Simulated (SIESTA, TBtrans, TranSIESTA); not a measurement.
# Transport through Cu(111) with the stacking steps - + + -, part 2 of 4

A study of how the conductance of Cu(111) with the stacking steps - + + - changes with the level of theory. The current runs along the third cell vector; the first and last atoms are layers of the leads.

SIESTA 5.4.2, TranSIESTA 5.4.2 and TBtrans 5.4.2; PBE, numerical atomic orbitals (DZP), PseudoDojo norm-conserving files converted to PSML; other levels are named step by step (the session's first sound run).

So far. Step 2 (One principal layer of the lead): SIESTA lists orbital radii in bohr. The longest on the lead's atoms, 6.29 bohr, is 3.33 Å, so two such orbitals overlap up to 6.66 Å; the nearest atoms of layers two apart are 8.54 Å apart. The projectors of the pseudopotentials let the Hamiltonian reach a little farther than the overlap. Step 3 (Self-consistent junction, 0 V, case PBE, DZP): The open region is not held to a fixed charge; it ends 0.0026 electron under neutrality, which is small.

In doubt: a PseudoDojo file used here is known to give poor structures and forces, which bears on pressures, cells, forces and phonons.

### 4. Transmission at zero bias, case PBE, DZP

This step: PBE, numerical atomic orbitals (DZP), PseudoDojo norm-conserving files converted to PSML; open system by non-equilibrium Green functions (TBtrans 5.4.2).

T(E) comes from the Green function of the saved Hamiltonian with both leads attached, energy by energy.

TBT.fdf reads:

```
TS.Voltage 0 eV
%block TBT.k
  20 0 0 0.0
  0 20 0 0.0
  0 0 1 0.0
%endblock TBT.k
%block TBT.Contour.line
  from -1.02 eV to 1.02 eV
  delta 0.04 eV
  method mid-rule
%endblock TBT.Contour.line
TBT.T.Bulk true
TBT.DOS.Gf true
TBT.T.Eig 0
TBT.Elecs.Eta 0.0001 eV
%include DEV.fdf
```

Run with:

```bash
$ OMP_NUM_THREADS=1 mpirun -n 4 tbtrans TBT.fdf > dzp.tbt0.out
```

The program printed:

```text
[set-up: chosen lines alone; mixer, timer, moment and ruler lines and repeats of a warning are left out throughout]
                           *  WELCOME TO TBtrans  *
reinit: Reading from file TBT.fdf
reinit: System Label: DEV
tbt: Number of transport k-points = 202
tbt: Electronic temperature (reference)             =  300.0000 K
tbt: No applied bias
tbt:           >> Electrodes <<
tbt: >> Left
tbt:   Chemical shift                               =    0.000000 eV
tbt:   Electronic temperature                       =  300.000000 K
tbt:   Electrode self-energy imaginary Eta          =  0.1000E-03 eV
tbt: >> Right
tbt:   Chemical shift                               =    0.000000 eV
tbt:   Electronic temperature                       =  300.000000 K
tbt:   Electrode self-energy imaginary Eta          =  0.1000E-03 eV
ts:              >> TBtrans contour <<
 Left principal cell is perfect!
 Right principal cell is perfect!
Region (10): [A]-device
  [ 4 -- 13 ]
  [ 1 -- 3 ]
  [ 4 -- 6 ]
  [ 14 -- 16 ]
  [ 11 -- 13 ]
Region (5): [TRI] device region
tbt: [memory] sum of electrode and sparse: 5.126 MB
tbt: Estimated file size of DEV.TBT.nc: 12.076 MB
[...]
Currents (ensure entire Fermi function window):
Left -> Right, V [V] / I [A]:  0.00000     V /  0.00000     A
Left -> Right, V [V] / P [W]:  0.00000     V /  0.00000     W
```

It took 48 s on 4 MPI ranks of INTEL XEON PLATINUM 8581C at 2.10GHz (Emerald Rapids), shared host; peak memory 0.2 GiB.

This step gave:

| Property | Result |
| --- | --- |
| transmission at the Fermi level | 0.7403 |
| open channels of the lead | 0.8022 |
| conductance | 0.7423 G₀ |
| conductance per area | 1.00e15 S/m² |

One spin. The transmission by energy, zero at the Fermi level:

energy (eV), transmission and a bar from the least value:
```
   -1.000      0.543 
   -0.960      0.545 
   -0.880      0.603 ######
   -0.840      0.631 #########
   -0.800      0.622 ########
   -0.720      0.636 #########
   -0.680      0.653 ###########
   -0.640      0.652 ###########
   -0.560      0.650 ###########
   -0.520      0.643 ##########
   -0.440      0.646 ##########
   -0.400      0.647 ##########
   -0.360      0.650 ###########
   -0.280      0.659 ############
   -0.240      0.711 #################
   -0.200      0.773 #######################
   -0.160      0.777 #######################
   -0.120      0.757 ######################
   -0.080      0.752 #####################
   -0.040      0.738 ####################
    0.000      0.740 ####################
    0.040      0.743 ####################
    0.080      0.746 ####################
    0.120      0.748 #####################
    0.200      0.743 ####################
    0.240      0.747 ####################
    0.280      0.752 #####################
    0.360      0.770 #######################
    0.400      0.776 #######################
    0.440      0.773 #######################
    0.520      0.775 #######################
    0.560      0.779 ########################
    0.640      0.830 #############################
    0.680      0.838 ##############################
    0.720      0.838 ##############################
    0.800      0.839 ##############################
    0.840      0.840 ##############################
    0.880      0.841 ##############################
    0.960      0.829 #############################
    1.000      0.830 #############################
```

At the mean Fermi level; k in fractions of b1, b2. Transmission by k, the first 40 of 202 rows:

| k1 | k2 | weight | t |
| --- | --- | --- | --- |
| -0.45 | 1.74e-17 | 0.005 | 0.9991 |
| -0.4 | 3.68e-18 | 0.005 | 0.9998 |
| -0.35 | -1.00e-17 | 0.005 | 0.9999 |
| -0.3 | 1.25e-17 | 0.005 | 0.9995 |
| -0.25 | 1.56e-17 | 0.005 | 0.9994 |
| -0.2 | 1.84e-18 | 0.005 | 0.9998 |
| -0.15 | 6.27e-18 | 0.005 | 0.9998 |
| -0.1 | 9.21e-19 | 0.005 | 0.9882 |
| -0.05 | 4.61e-19 | 0.005 | 3.31e-11 |
| 0 | 0 | 0.0025 | 5.12e-12 |
| 0.5 | -3.11e-17 | 0.0025 | 6.02e-4 |
| -0.45 | 0.05 | 0.005 | 0.06281 |
| -0.4 | 0.05 | 0.005 | 0.9999 |
| -0.35 | 0.05 | 0.005 | 0.9999 |
| -0.3 | 0.05 | 0.005 | 0.9997 |
| -0.25 | 0.05 | 0.005 | 0.9991 |
| -0.2 | 0.05 | 0.005 | 0.9993 |
| -0.15 | 0.05 | 0.005 | 0.9999 |
| -0.1 | 0.05 | 0.005 | 0.9993 |
| -0.05 | 0.05 | 0.005 | 1.04e-7 |
| 0 | 0.05 | 0.005 | 3.31e-11 |
| 0.05 | 0.05 | 0.005 | 3.31e-11 |
| 0.1 | 0.05 | 0.005 | 1.04e-7 |
| 0.15 | 0.05 | 0.005 | 0.9993 |
| 0.2 | 0.05 | 0.005 | 0.9999 |
| 0.25 | 0.05 | 0.005 | 0.9994 |
| 0.3 | 0.05 | 0.005 | 0.9991 |
| 0.35 | 0.05 | 0.005 | 0.9997 |
| 0.4 | 0.05 | 0.005 | 0.9999 |
| 0.45 | 0.05 | 0.005 | 0.9999 |
| 0.5 | 0.05 | 0.005 | 0.06248 |
| -0.45 | 0.1 | 0.005 | 2.77e-4 |
| -0.4 | 0.1 | 0.005 | 0.6561 |
| -0.35 | 0.1 | 0.005 | 0.9999 |
| -0.3 | 0.1 | 0.005 | 0.9998 |
| -0.25 | 0.1 | 0.005 | 0.999 |
| -0.2 | 0.1 | 0.005 | 0.9985 |
| -0.15 | 0.1 | 0.005 | 0.9993 |
| -0.1 | 0.1 | 0.005 | 0.9999 |
| -0.05 | 0.1 | 0.005 | 0.9993 |

Mulliken DOS an atom, one spin over height of the atomic layer and energy from the Fermi level.

Ten even steps from '_' (0.107 states/eV) to '@' (0.307 states/eV), each cell a mean:
```
____________________
__..................
....................
::::----------::::::
++++++++==++++++++==
....__________......
________..__________
____________________
____________________
__....______........
....................
..::::..::..::::::..
::--==******==----::
++**%%@@##@@%%**++==
::::::______::::----
....__________......
....__________......
................::..
::::::--::--::::::::
--====++++++====----
**##%%@@%%@@%%######
::::::..__..::::::::
```
Columns: height of the atomic layer (Å) from 7.36 to 26.3; rows upwards: energy from the Fermi level (eV) from -1 to 1.

One spin. Table of open channels of the lead by energy, zero at the Fermi level:

| energy (eV) | open channels of the lead |
| --- | --- |
| -1.000 | 0.617 |
| -0.960 | 0.652 |
| -0.880 | 0.682 |
| -0.840 | 0.682 |
| -0.800 | 0.682 |
| -0.720 | 0.712 |
| -0.680 | 0.712 |
| -0.640 | 0.712 |
| -0.560 | 0.712 |
| -0.520 | 0.697 |
| -0.440 | 0.727 |
| -0.400 | 0.727 |
| -0.360 | 0.727 |
| -0.280 | 0.787 |
| -0.240 | 0.802 |
| -0.200 | 0.802 |
| -0.120 | 0.802 |
| -0.080 | 0.802 |
| -0.040 | 0.802 |
| 0.000 | 0.802 |
| 0.040 | 0.802 |
| 0.080 | 0.802 |
| 0.120 | 0.802 |
| 0.200 | 0.787 |
| 0.240 | 0.787 |
| 0.280 | 0.787 |
| 0.360 | 0.787 |
| 0.400 | 0.787 |
| 0.440 | 0.817 |
| 0.520 | 0.817 |
| 0.560 | 0.817 |
| 0.640 | 0.847 |
| 0.680 | 0.847 |
| 0.720 | 0.847 |
| 0.800 | 0.847 |
| 0.840 | 0.847 |
| 0.880 | 0.847 |
| 0.960 | 0.832 |
| 1.000 | 0.832 |

One spin; device region. Density of states, device against energy, zero at the Fermi level; read off at these points:

| energy (eV) | density of states, device (states/eV) |
| --- | --- |
| -1.000 | 1.43 |
| -0.920 | 1.89 |
| -0.880 | 3.26 |
| -0.800 | 1.97 |
| -0.720 | 1.63 |
| -0.600 | 1.40 |
| -0.520 | 1.24 |
| -0.440 | 1.26 |
| -0.320 | 1.45 |
| -0.240 | 2.82 |
| -0.160 | 2.12 |
| -0.040 | 1.44 |
| 0.000 | 1.40 |
| 0.040 | 1.36 |
| 0.160 | 1.23 |
| 0.240 | 1.19 |
| 0.320 | 1.18 |
| 0.440 | 1.24 |
| 0.520 | 1.28 |
| 0.600 | 2.61 |
| 0.720 | 1.51 |
| 0.800 | 1.37 |
| 0.920 | 1.30 |
| 1.000 | 1.19 |

The conductance is 0.742 G0. By hand: With G0 = 2e²/h = 77.48 µS, G = 0.742 × 77.48 µS = 57.5 µS, a resistance of 17.4 kΩ a cell. Per area that is a resistance of 1.0e-3 Ω µm², or 0.0744 fΩ m² once the contact resistance of the lead's 0.8022 channels (thermal mean) is taken off.

### 5. Self-consistent junction, 0 V, case energy shift 0.02 Ry

This step: PBE, numerical atomic orbitals (DZP), PseudoDojo norm-conserving files converted to PSML; open system by non-equilibrium Green functions (TranSIESTA 5.4.2).

Changed here: energy shift 0.02 Ry. The energy shift sets how far the orbitals reach: a smaller one gives longer tails, which matter for tunnelling. The electrode was run again at this level first.

DEV.fdf reads:

```
SystemLabel DEV
NumberOfAtoms 16
NumberOfSpecies 1
%block ChemicalSpeciesLabel
  1 29 Cu
%endblock ChemicalSpeciesLabel
LatticeConstant 1.0 Ang
%block LatticeVectors
  2.573869 0.000000 0.000000
  1.286934 2.229036 0.000000
  0.000000 0.000000 33.624880
%endblock LatticeVectors
AtomicCoordinatesFormat Ang
%block AtomicCoordinatesAndAtomicSpecies
  0.000000 0.000000 1.050777 1
  1.286934 0.743012 3.152332 1
  2.573869 1.486024 5.253887 1
  0.000000 0.000000 7.355442 1
  1.286934 0.743012 9.456997 1
  2.573869 1.486024 11.558552 1
  1.286934 0.743012 13.660107 1
  2.573869 1.486024 15.761662 1
  0.000000 0.000000 17.863217 1
  2.573869 1.486024 19.964772 1
  0.000000 0.000000 22.066327 1
  1.286934 0.743012 24.167882 1
  2.573869 1.486024 26.269437 1
  0.000000 0.000000 28.370992 1
  1.286934 0.743012 30.472547 1
  2.573869 1.486024 32.574102 1
%endblock AtomicCoordinatesAndAtomicSpecies
XC.Functional GGA
XC.Authors PBE
PAO.BasisSize DZP
PAO.EnergyShift 0.02 Ry
PAO.SplitNorm 0.15
Mesh.Cutoff 300 Ry
ElectronicTemperature 300 K
Spin non-polarized
MaxSCFIterations 200
SCF.MustConverge true
SCF.DM.Tolerance 0.002
SCF.H.Tolerance 0.03 eV
TS.SCF.DM.Tolerance 0.0001
TS.SCF.H.Tolerance 2.205e-04 Ry
SCF.Mixer.Method Pulay
SCF.Mixer.Weight 0.05
SCF.Mixer.History 10
WriteMullikenPop 1
%block kgrid.MonkhorstPack
  10 0 0 0.0
  0 10 0 0.0
  0 0 2 0.0
%endblock kgrid.MonkhorstPack
%block TS.Elecs
  Left
  Right
%endblock TS.Elecs
%block TS.Elec.Left
  HS ELEC.TSHS
  DM-init bulk
  chemical-potential Left
  semi-inf-direction -A3
  electrode-position 1
  bulk true
  Eta 0.0001 eV
  Out-of-core true
  tbt.Out-of-core false
%endblock TS.Elec.Left
%block TS.Elec.Right
  HS ELEC.TSHS
  DM-init bulk
  chemical-potential Right
  semi-inf-direction +A3
  electrode-position end -1
  bulk true
  Eta 0.0001 eV
  Out-of-core true
  tbt.Out-of-core false
%endblock TS.Elec.Right
%block TS.ChemPots
  Left
  Right
%endblock TS.ChemPots
%block TS.ChemPot.Left
  mu V/2
  contour.eq
    begin
      C-Left
      T-Left
    end
%endblock TS.ChemPot.Left
%block TS.Contour.C-Left
  part circle
  from -130.0 eV + V/2 to -10 kT + V/2
  points 40
  method g-legendre
%endblock TS.Contour.C-Left
%block TS.Contour.T-Left
  part tail
  from prev to inf
  points 10
  method g-fermi
%endblock TS.Contour.T-Left
%block TS.ChemPot.Right
  mu -V/2
  contour.eq
    begin
      C-Right
      T-Right
    end
%endblock TS.ChemPot.Right
%block TS.Contour.C-Right
  part circle
  from -130.0 eV - V/2 to -10 kT - V/2
  points 40
  method g-legendre
%endblock TS.Contour.C-Right
%block TS.Contour.T-Right
  part tail
  from prev to inf
  points 10
  method g-fermi
%endblock TS.Contour.T-Right
TS.Elecs.Neglect.Principal true
TS.Contours.Eq.Pole 2.5 eV
%block TS.Contours.nEq
  neq
%endblock TS.Contours.nEq
%block TS.Contour.nEq.neq
  part line
  from -|V|/2 - 5 kT to |V|/2 + 5 kT
  delta 0.02 eV
  method mid-rule
%endblock TS.Contour.nEq.neq
Diag.ParallelOverK true
SaveElectrostaticPotential true
DM.UseSaveDM true
SolutionMethod transiesta
TS.Voltage 0 eV
TS.SCF.dQ.Converge false
TS.Contours.nEq.Eta 0.005 eV
```

Run with:

```bash
$ OMP_NUM_THREADS=1 mpirun -n 4 siesta DEV.fdf > short.scf0.out
```

The program printed:

```text
[...]
initatomlists: Number of atoms, orbitals, and projectors:     16   304   288
siesta: k-grid: Number of k-points = 116
ts: Voltage                                         =    0.0000 Volts
Attempting to read DM, EDM from TSDE file... Failed...
Attempting to read DM from file... Failed...
InitMesh: MESH = 24 x 24 x 360 = 207360
[...]
iscf     Eharris(eV)        E_KS(eV)     FreeEng(eV)     dDmax    Ef(eV) dHmax(eV)
[...]
ts-scf:   11   -91266.365304   -91266.306641   -91266.306641  0.000707 -1.983494  0.094614
[...]
ts-scf:   13   -91266.295584   -91266.292924   -91266.292924  0.000073 -1.983494  0.004523
ts-q:   189.923    56.923     0.076    56.923     0.076 -0.202E-02
ts-scf:   14   -91266.295602   -91266.294277   -91266.294277  0.000057 -1.983494  0.002041
[...]
SCF Convergence by DM+H criterion
max |DM_out - DM_in|         :     0.0000565078
max |H_out - H_in|      (eV) :     0.0020408438
     Q(TS) - Q(dev)          :    -0.0020187738
SCF cycle converged after 14 iterations
Total charge                  [Q]  :    303.99798
Excess charge                [dQ]  : -2.01877E-03
siesta:         Total =  -82519.106631
siesta:         Fermi =      -1.983494
Job completed
```

Wall time 1.8 min (4 MPI ranks); peak memory 0.82 GiB.

The open region is not held to a fixed charge; it ends 0.0020 electron under neutrality, which is small.

### 6. T(E) at 0 V, case energy shift 0.02 Ry

This step: PBE, numerical atomic orbitals (DZP), PseudoDojo norm-conserving files converted to PSML; open system by non-equilibrium Green functions (TBtrans 5.4.2).

TBT.fdf is that of step 4.

Run with:

```bash
$ OMP_NUM_THREADS=1 mpirun -n 4 tbtrans TBT.fdf > short.tbt0.out
```

The program printed:

```text
[set-up: chosen lines alone; mixer, timer, moment and ruler lines and repeats of a warning are left out throughout]
                           *  WELCOME TO TBtrans  *
reinit: Reading from file TBT.fdf
reinit: System Label: DEV
tbt: Number of transport k-points = 202
tbt: Electronic temperature (reference)             =  300.0000 K
tbt: No applied bias
tbt:           >> Electrodes <<
tbt: >> Left
tbt:   Chemical shift                               =    0.000000 eV
tbt:   Electronic temperature                       =  300.000000 K
[...]
tbt:   Electronic temperature                       =  300.000000 K
tbt:   Electrode self-energy imaginary Eta          =  0.1000E-03 eV
ts:              >> TBtrans contour <<
 Left principal cell is perfect!
 Right principal cell is perfect!
Region (10): [A]-device
  [ 4 -- 13 ]
  [ 1 -- 3 ]
  [ 4 -- 5 ]
  [ 14 -- 16 ]
  [ 12 -- 13 ]
Region (6): [TRI] device region
tbt: [memory] sum of electrode and sparse: 4.198 MB
tbt: Estimated file size of DEV.TBT.nc: 12.076 MB
[...]
Currents (ensure entire Fermi function window):
Left -> Right, V [V] / I [A]:  0.00000     V /  0.00000     A
Left -> Right, V [V] / P [W]:  0.00000     V /  0.00000     W
```

It took 45 s on 4 MPI ranks; peak memory 0.2 GiB.

One spin. Transmission against energy, zero at the Fermi level:

```
energy (eV)  transmission
     -1.000         0.540
     -0.920         0.549
     -0.880         0.573
     -0.800         0.620
     -0.720         0.631
     -0.640         0.646
     -0.600         0.636
     -0.520         0.643
     -0.440         0.646
     -0.360         0.649
     -0.320         0.652
     -0.240         0.684
     -0.200         0.773
     -0.160         0.763
     -0.120         0.749
     -0.040         0.734
      0.000         0.737
      0.040         0.740
      0.120         0.733
      0.160         0.737
      0.240         0.746
      0.320         0.760
      0.360         0.775
      0.440         0.770
      0.520         0.774
      0.600         0.781
      0.640         0.819
      0.720         0.836
      0.800         0.836
      0.880         0.838
      0.920         0.827
      1.000         0.829
```

The conductance is 0.737 G0, 0.69 % under that of the case PBE, DZP. Per area that is a resistance of 0.00100 Ω µm², or 0.0811 fΩ m² once the contact resistance of the lead's 0.8019 channels (thermal mean) is taken off.

### 7. The junction at zero bias, case periodic cell

This step: PBE, numerical atomic orbitals (DZP), PseudoDojo norm-conserving files converted to PSML; periodic run of the junction (SIESTA 5.4.2).

Changed here: periodic cell. A periodic run needs no contour and no self-energies in its cycle; at zero bias it agrees with the open one where the leads screen well.

DEV.fdf: that of step 5 with these lines changed.

```diff
@@ -34,3 +34,3 @@
 PAO.BasisSize DZP
-PAO.EnergyShift 0.02 Ry
+PAO.EnergyShift 0.01 Ry
 PAO.SplitNorm 0.15
@@ -41,6 +41,4 @@
 SCF.MustConverge true
-SCF.DM.Tolerance 0.002
-SCF.H.Tolerance 0.03 eV
-TS.SCF.DM.Tolerance 0.0001
-TS.SCF.H.Tolerance 2.205e-04 Ry
+SCF.DM.Tolerance 0.0001
+SCF.H.Tolerance 0.001 eV
 SCF.Mixer.Method Pulay
@@ -138,5 +136,3 @@
 DM.UseSaveDM true
-SolutionMethod transiesta
-TS.Voltage 0 eV
-TS.SCF.dQ.Converge false
-TS.Contours.nEq.Eta 0.005 eV
+SolutionMethod diagon
+TS.HS.Save true
```

Run with:

```bash
$ OMP_NUM_THREADS=1 mpirun -n 4 siesta DEV.fdf > periodic.scf0.out
```

The program printed:

```text
[...]
initatomlists: Number of atoms, orbitals, and projectors:     16   304   288
siesta: k-grid: Number of k-points = 116
Attempting to read DM from file... Failed...
InitMesh: MESH = 24 x 24 x 360 = 207360
[...]
iscf     Eharris(eV)        E_KS(eV)     FreeEng(eV)     dDmax    Ef(eV) dHmax(eV)
[...]
scf:   21   -82533.286890   -82533.286891   -82533.303126  0.000035 -1.046442  0.002487
   scf:   22   -82533.286889   -82533.286890   -82533.303127  0.000111 -1.046285  0.002534
   scf:   23   -82533.286885   -82533.286887   -82533.303128  0.000223 -1.045855  0.001559
   scf:   24   -82533.286885   -82533.286886   -82533.303128  0.000040 -1.045834  0.000973
[...]
SCF Convergence by DM+H criterion
max |DM_out - DM_in|         :     0.0000395258
max |H_out - H_in|      (eV) :     0.0009731069
SCF cycle converged after 24 iterations
siesta:         Total =  -82533.286886
siesta:         Fermi =      -1.045834
Job completed
```

Wall time 66 s (4 MPI ranks); peak memory 0.86 GiB.

Counted from each run's Fermi level, the end layer's on-site energies lie 0.018 eV from those of the bulk electrode, a small step on average.

### 8. T(E) at 0 V, case periodic cell

This step: PBE, numerical atomic orbitals (DZP), PseudoDojo norm-conserving files converted to PSML; Hamiltonian of the periodic cell between leads' self-energies (TBtrans 5.4.2).

TBT.fdf: that of step 6 with these lines changed.

```diff
@@ -1,2 +1,3 @@
 TS.Voltage 0 eV
+TBT.HS DEV.TSHS
 %block TBT.k
```

Run with:

```bash
$ OMP_NUM_THREADS=1 mpirun -n 4 tbtrans TBT.fdf > periodic.tbt0.out
```

The program printed:

```text
[set-up: chosen lines alone; mixer, timer, moment and ruler lines and repeats of a warning are left out throughout]
                           *  WELCOME TO TBtrans  *
reinit: Reading from file TBT.fdf
reinit: System Label: DEV
tbt: Number of transport k-points = 202
tbt: Electronic temperature (reference)             =  300.0000 K
tbt: No applied bias
tbt:           >> Electrodes <<
tbt: >> Left
tbt:   Chemical shift                               =    0.000000 eV
tbt:   Electronic temperature                       =  300.000000 K
[...]
tbt:   Electronic temperature                       =  300.000000 K
tbt:   Electrode self-energy imaginary Eta          =  0.1000E-03 eV
ts:              >> TBtrans contour <<
 Left principal cell is perfect!
 Right principal cell is perfect!
Region (10): [A]-device
  [ 4 -- 13 ]
  [ 1 -- 3 ]
  [ 4 -- 6 ]
  [ 14 -- 16 ]
  [ 11 -- 13 ]
Region (5): [TRI] device region
tbt: [memory] sum of electrode and sparse: 5.126 MB
tbt: Estimated file size of DEV.TBT.nc: 12.076 MB
[...]
Currents (ensure entire Fermi function window):
Left -> Right, V [V] / I [A]:  0.00000     V /  0.00000     A
Left -> Right, V [V] / P [W]:  0.00000     V /  0.00000     W
```

The job ended after 48 s (4 MPI ranks; peak memory 0.27 GiB).

One spin. The transmission by energy, zero at the Fermi level:

| energy (eV) | transmission |
| --- | --- |
| -1.000 | 0.542 |
| -0.960 | 0.543 |
| -0.880 | 0.579 |
| -0.840 | 0.640 |
| -0.800 | 0.623 |
| -0.720 | 0.631 |
| -0.680 | 0.645 |
| -0.640 | 0.654 |
| -0.560 | 0.644 |
| -0.520 | 0.643 |
| -0.440 | 0.645 |
| -0.400 | 0.647 |
| -0.360 | 0.648 |
| -0.280 | 0.655 |
| -0.240 | 0.675 |
| -0.200 | 0.750 |
| -0.160 | 0.795 |
| -0.120 | 0.761 |
| -0.080 | 0.751 |
| -0.040 | 0.738 |
| 0.000 | 0.739 |
| 0.040 | 0.741 |
| 0.080 | 0.744 |
| 0.120 | 0.744 |
| 0.200 | 0.741 |
| 0.240 | 0.745 |
| 0.280 | 0.750 |
| 0.360 | 0.764 |
| 0.400 | 0.777 |
| 0.440 | 0.774 |
| 0.520 | 0.774 |
| 0.560 | 0.776 |
| 0.640 | 0.819 |
| 0.680 | 0.837 |
| 0.720 | 0.838 |
| 0.800 | 0.838 |
| 0.840 | 0.839 |
| 0.880 | 0.840 |
| 0.960 | 0.829 |
| 1.000 | 0.829 |

The conductance is 0.741 G0, within 0.5 % of that of the case PBE, DZP. Per area that is a resistance of 1.0e-3 Ω µm², or 0.0757 fΩ m² once the contact resistance of the lead's 0.8022 channels (thermal mean) is taken off.

(Continued in part 3 of 4.)

[Logs are printed without paths, hosts, clocks, repeated set-up lines and the standing remarks that a program may print on its own settings, such as how far it seeks lower states.]

[Hosts, paths, dates, database ids (printed as entryN), source tags and the programs' standing remarks are cut or masked in the printed files.]

[The hand estimate by Mott's formula is printed only where it lies within 25 % of the full integral.]
